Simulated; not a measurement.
# BiP (buckled honeycomb monolayer): the gap up the ladder of methods, part 2 of 2

Wanted: a ladder of band gaps for BiP (buckled honeycomb monolayer), from density functionals to G0W0.

Density functionals, hybrids and G0W0, plane waves, PAW. Known limits of the many-body steps: finite bands, screening cutoff and k mesh; no spin-orbit coupling in G0W0; screening cutoff under 40 eV in some runs; crude mesh.

So far. Step 5 (HSE06 on the 6×6×1 mesh): Over mesh and listed points the gap is 2.037 eV, from k = Γ to k = (0.300, 0.000, 0.000). The least direct gap found is 2.199 eV, at k = Γ. HSE06 against PBEsol: 2.037 − 1.429 = +0.608 eV, with the same mesh, files and cutoff, and both edges at the same k points. Step 6 (PBE0 on the 6×6×1 mesh): Over mesh and listed points the gap is 2.670 eV, from k = Γ to k = (0.300, 0.000, 0.000). The least direct gap found is 2.830 eV, at k = Γ.

In doubt: masses and optical values from hybrid runs of this build are listed as unsure, which bears on the screening that GW takes from such a start.

### 7. G0W0@PBEsol, 6×6×1 mesh, 641 empty bands, screening to 90 eV, PAW set soft_1 files

G0W0 replaces the xc potential by a self-energy built once from the orbitals of the start. Levels are corrected in the window of bands that the input names, at points of the mesh.

This step: G0W0 on PBEsol, plane waves, PAW; PAW set soft_1.

File input.yaml:

```yaml
crystal:
  lattice:
    - [3.8173747469, 0.0, 0.0]
    - [-1.9086873734, 3.3059435066, 0.0]
    - [0.0, 0.0, 26.2]
  atoms:
    - { symbol: P, position: [0.3333333333, 0.6666666667, 0.4718319318] }
    - { symbol: Bi, position: [0.6666666667, 0.3333333333, 0.5281680682] }
  periodic: [true, true, false]
kpoints:
  mp_grid: { grid: [6, 6, 1] }
hamiltonian:
  xc: pbesol
  pseudopotentials: { kind: paw, paw: { folder: soft_1 }, xc_functional: pbe }
scf:
  occupations: { method: fixed }
  convergence: { dr2_threshold: 1.0e-10 }
gw:
  n_empty_bands: 641
  ecut_chi: 90.0
  qp_bands: [v2, c2]
  qp_kpoints: band_edges
  screening: { model: contour_deformation }
```

Started as:

```bash
$ dft run input.yaml --threads 4 --pin off --max-ram 17510MiB --backend cpu --events-out ev --progress --plain --runs-dir out
```

Numbers of over 12 decimals in the logs are rounded to 6 here.

What it wrote:

```text
[...]
Crystal: 2 atoms, lattice volume = 330.645 Å³
Basis set: ecut = 420 eV, 6459 PW (Γ)
Bands: 14, of which v1, the nominal top of the filled ones, is band 10 counted from 1 (9 counted from 0)
Symmetry: 6 space group operations
[...]
k-points: 7 of 36 (time reversal used)
[...]
1    12     -1.6062    -7.5904    -3.5917   -11.5421  0.7247    -1.2395    -1.2463  root
[...]
6     9     -7.0376   -15.1183     1.9744   -12.6670  0.6421    -7.5360    -7.5145  root
     6    10     -6.9424   -15.0567     1.6033   -12.9192  0.6786    -7.4947    -7.4766  root
     6    11     -3.3568    -7.4131    -3.1825   -10.9353  0.7170    -3.0122    -3.0172  root
     6    12     -1.4357    -7.1348    -3.9177   -11.3693  0.6890    -1.1150    -1.1190  root
[key lines of the parts left out:]
SCF converged after 12 iterations
Free energy (F): -12983.855561 eV
Fermi energy:    -5.146236 eV
```

The job ended after 7.2 min (4 threads of Arm Neoverse V1, shared host; peak memory 7.3 GiB; 28 min of CPU time).

Numbers from this step:

```
bands summed                                    : 651
plane waves in the screening matrix             : 587
G0W0 gap over the corrected points              : 2.195 eV
k of the valence top                            : 0, 0, 0
k of the conduction bottom                      : 0, 0.3333, 0
starting gap on the mesh                        : 1.439 eV
Z at the valence top                            : 0.7025
Z at the conduction bottom                      : 0.7234
least direct G0W0 gap over the corrected points : 2.364 eV
```

Over all 7 irreducible mesh points the G0W0 gap is 2.195 eV, from k = Γ to k = (0.000, 0.333, 0.000). The PBEsol gap of this run on the mesh is 1.439 eV. The two states that bound the G0W0 gap lie that far apart at the start, so the correction of the gap is 2.195 − 1.439 = +0.756 eV.

### 8. G0W0@HSE06, 6×6×1 mesh, 297 empty bands, screening to 54 eV, PAW set soft_1 files

This step: G0W0 on HSE06, plane waves, PAW; PAW set soft_1.

input.yaml, the sections that differ from step 7:

```yaml
hamiltonian:
  xc: hse06
  pseudopotentials: { kind: paw, paw: { folder: soft_1 } }
scf:
  occupations: { method: fixed }
gw:
  n_empty_bands: 297
  ecut_chi: 54.0
  qp_bands: [v2, c2]
  qp_kpoints: band_edges
  screening: { model: contour_deformation }
# crystal, kpoints: as in step 7
```

What it wrote:

```text
[...]
Crystal: 2 atoms, lattice volume = 330.645 Å³
Basis set: ecut = 420 eV, 6459 PW (Γ)
Bands: 14, of which v1, the nominal top of the filled ones, is band 10 counted from 1 (9 counted from 0)
Symmetry: 6 space group operations
[...]
k-points: 7 of 36 (time reversal used)
[...]
1    11     -2.8315    -8.3739    -2.8942   -11.7613  0.7659    -2.3318    -2.3383  root
     1    12     -1.2782    -6.0979    -2.8225    -9.2492  0.7729    -0.9457    -0.9494  root
[...]
6     9     -7.6082   -15.1828     1.8961   -13.2028  0.7005    -7.6924    -7.6920  root
     6    10     -7.4387   -15.1080     1.5732   -13.3650  0.7303    -7.6094    -7.6085  root
     6    11     -3.0883    -7.1736    -2.8526   -10.4263  0.7622    -2.6841    -2.6882  root
     6    12     -1.0279    -6.7945    -3.4083   -10.5188  0.7309    -0.7064    -0.7119  root
[key lines of the parts left out:]
Free energy (F): -13158.432256 eV
Fermi energy:    -5.495008 eV
```

Elapsed: 4.3 min, on 4 threads; peak memory 2 GiB.

This step gave:

```
bands summed                                    : 307
plane waves in the screening matrix             : 283
G0W0 gap over the corrected points              : 2.504 eV
k of the valence top                            : 0, 0, 0
k of the conduction bottom                      : 0, 0.3333, 0
starting gap on the mesh                        : 2.037 eV
Z at the valence top                            : 0.7498
Z at the conduction bottom                      : 0.7690
least direct G0W0 gap over the corrected points : 2.740 eV
```

Over all 7 irreducible mesh points the G0W0 gap is 2.504 eV, from k = Γ to k = (0.000, 0.333, 0.000). The HSE06 gap of this run on the mesh is 2.037 eV. The two states that bound the G0W0 gap lie that far apart at the start, so the correction of the gap is 2.504 − 2.037 = +0.467 eV. G0W0@HSE06 against G0W0@PBEsol with 307 bands (a further run, in the table below): 2.504 − 2.090 = +0.414 eV, with the same mesh, files and cutoffs, and both edges at the same k points.

### 9. The ladder

Each gap is the least one over the points named; times are wall times on shared hosts, not benchmarks. A G0W0 time includes the run's own self-consistent start. Runs with listed points see these and the mesh alone, so an edge that moves elsewhere is missed. Rows marked * are further runs, not shown as steps, whose inputs differ from the G0W0 step on the same start in the columns given; solver thresholds can differ too.

| level | mesh | files, cutoff | bands summed, screening | points | gap (eV) | valence top | conduction bottom | least direct gap (eV) | time |
| --- | --- | --- | --- | --- | --- | --- | --- | --- | --- |
| PBEsol | 6×6×1 | soft_1 PAW, 420 eV | - | mesh and path | 1.429 | Γ | (0.300, 0.000, 0.000) | 1.508 | 3.1 s |
| PBEsol+SOC | 9×9×1 | soft_1 PAW, 420 eV | - | mesh and path | 1.065 | Γ | (0.300, 0.000, 0.000) | 1.272 | 21 s |
| r2SCAN | 9×9×1 | soft_1 PAW, 500 eV | - | mesh and listed points | 1.752 | Γ | (0.300, 0.000, 0.000) | 1.924 | 8.1 s |
| HSE06 | 6×6×1 | soft_1 PAW, 420 eV | - | mesh and listed points | 2.037 | Γ | (0.300, 0.000, 0.000) | 2.199 | 56 s |
| PBE0 | 6×6×1 | soft_1 PAW, 420 eV | - | mesh and listed points | 2.670 | Γ | (0.300, 0.000, 0.000) | 2.830 | 56 s |
| G0W0@PBEsol* | 6×6×1 | soft_1 PAW, 420 eV | 115, 27 eV | all 7 irreducible mesh points | 1.940 | Γ | (0.000, 0.333, 0.000) | 2.168 | 19 s |
| G0W0@PBEsol* | 6×6×1 | soft_1 PAW, 420 eV | 307, 54 eV | all 7 irreducible mesh points | 2.090 | Γ | (0.000, 0.333, 0.000) | 2.292 | 84 s |
| G0W0@PBEsol | 6×6×1 | soft_1 PAW, 420 eV | 651, 90 eV | all 7 irreducible mesh points | 2.195 | Γ | (0.000, 0.333, 0.000) | 2.364 | 7.2 min |
| G0W0@PBEsol* | 9×9×1 | soft_1 PAW, 420 eV | 307, 54 eV | 10 of 12 irreducible mesh points | 2.177 | Γ | (0.000, 0.333, 0.000) | 2.370 | 4.1 min |
| G0W0@PBEsol* | 3×3×1 | soft_1 PAW, 420 eV | 307, 54 eV | all 3 irreducible mesh points | 1.684 | Γ | (0.000, 0.333, 0.000) | 1.891 | 25 s |
| G0W0@HSE06 | 6×6×1 | soft_1 PAW, 420 eV | 307, 54 eV | all 7 irreducible mesh points | 2.504 | Γ | (0.000, 0.333, 0.000) | 2.740 | 4.3 min |

### 10. What came out

```yaml
pbesol_over_mesh_and_path: 1.429 eV
pbesol_soc_over_mesh_and_path: 1.065 eV
r2scan_over_mesh_and_listed_points: 1.752 eV
hse06_over_mesh_and_listed_points: 2.037 eV
pbe0_over_mesh_and_listed_points: 2.670 eV
g0w0_pbesol_651_bands_6x6x1_over_all_7_irreducible_mesh_points: 2.195 eV
g0w0_hse06_over_all_7_irreducible_mesh_points: 2.504 eV
known_limits: finite bands, screening cutoff and k mesh; no spin-orbit coupling in G0W0; screening cutoff under 40 eV in some runs; crude mesh
```

**Reading.** The rows run from 1.065 eV (PBEsol+SOC) to 2.670 eV (PBE0). They differ in mesh, plane-wave cutoff, bands and screening cutoff of G0W0 and the points over which the gap was sought as well as in level, so only pairs that share these are like for like. HSE06 against PBEsol: 2.037 − 1.429 = +0.608 eV, with the same mesh, files and cutoff, and both edges at the same k points. PBE0 against HSE06: 2.670 − 2.037 = +0.633 eV, with the same mesh, files and cutoff, and both edges at the same k points. G0W0@HSE06 against G0W0@PBEsol with 307 bands: 2.504 − 2.090 = +0.414 eV, with the same mesh, files and cutoffs, and both edges at the same k points. G0W0@PBEsol (651 bands, 6×6×1) moves the gap of its own start on the mesh by 2.195 − 1.439 = +0.756 eV, between the same two levels. Over mesh and path, PBEsol puts the conduction bottom at k = (0.300, 0.000, 0.000), where no G0W0 correction was computed. The G0W0 gap over the whole zone is therefore not known from this run; at its settings it can only be equal to or under the 2.195 eV found, and no correction is carried over from another point. For the start itself the gap is 1.429 eV over mesh and path and 1.439 eV on the mesh of the G0W0 run. G0W0@HSE06 moves the gap of its own start on the mesh by 2.504 − 2.037 = +0.467 eV, between the same two levels. Over mesh and listed points, HSE06 puts the conduction bottom at k = (0.300, 0.000, 0.000), which is no corrected point. The start's gap on the mesh of the G0W0 run, 2.037 eV, is no wider than the 2.037 eV found there, so it is not shown that this mesh misses an edge. Levels at other points were not corrected, so a lower G0W0 gap elsewhere in the zone is not ruled out. What spin-orbit coupling does to the G0W0 levels was not computed, so no sum with the G0W0 gap is formed. For G0W0@PBEsol: from 115 bands and 27 eV to 651 bands and 90 eV the gap moves by 2.195 − 1.940 = +0.255 eV (rung by rung 1.940, 2.090, 2.195 eV); bands and screening cutoff rise together, so their parts are not told apart. A line in one over the bands through the two highest rungs gives 2.195 + (2.195 − 2.090) × 307 / (651 − 307) = 2.289 eV, and through the pair below 2.090 + (2.090 − 1.940) × 115 / (307 − 115) = 2.180 eV. The two differ by 0.109 eV, not under the 0.030 eV asked, so the law does not hold well over these rungs and the limit is not known. The other G0W0 rows are shown at one basis each (307 bands), so their distance from the limit is not known here. With the 9×9×1 mesh in place of the 6×6×1 mesh and all else as in the G0W0@PBEsol row with 307 bands, the gap differs by 2.177 − 2.090 = +0.087 eV, and that of the start by 1.445 − 1.439 = +0.006 eV. With the 3×3×1 mesh in place of the 6×6×1 mesh and all else as in the G0W0@PBEsol row with 307 bands, the gap differs by 1.684 − 2.090 = −0.406 eV, and that of the start by 1.377 − 1.439 = −0.062 eV. The G0W0 runs are scalar-relativistic. G0W0 is shown with one set of atomic data (soft_1 PAW), so the error from the files is not known here. A screening cutoff under 40 eV is crude: G0W0@PBEsol with 115 bands at 27 eV. The 3×3×1 mesh is crude for this cell: the images of its supercell lie only 11 Å apart. Failed or unusable runs of this series, left out of the table: G0W0@PBEsol (6×6×1 mesh, soft_1 PAW files, 420 eV, 1177 empty bands) reached its time limit after 25 min.

[Paths, hosts, dates, memory and timing lines, banners, echoed tables and standing remarks are left out of the program output.]

[Logs are printed without paths, hosts, clocks, repeated set-up lines and the standing remarks that a program may print on its own settings, such as how far it seeks lower states.]

[Runs of the session that timed out or met a known fault of the program may be left out.]

[Cells called generated may have been cut or substituted from an entry of the Crystallography Open Database or the Materials Project.]

[Hosts, paths, dates, database ids (printed as entryN), source tags and the programs' standing remarks are cut or masked in the printed files.]
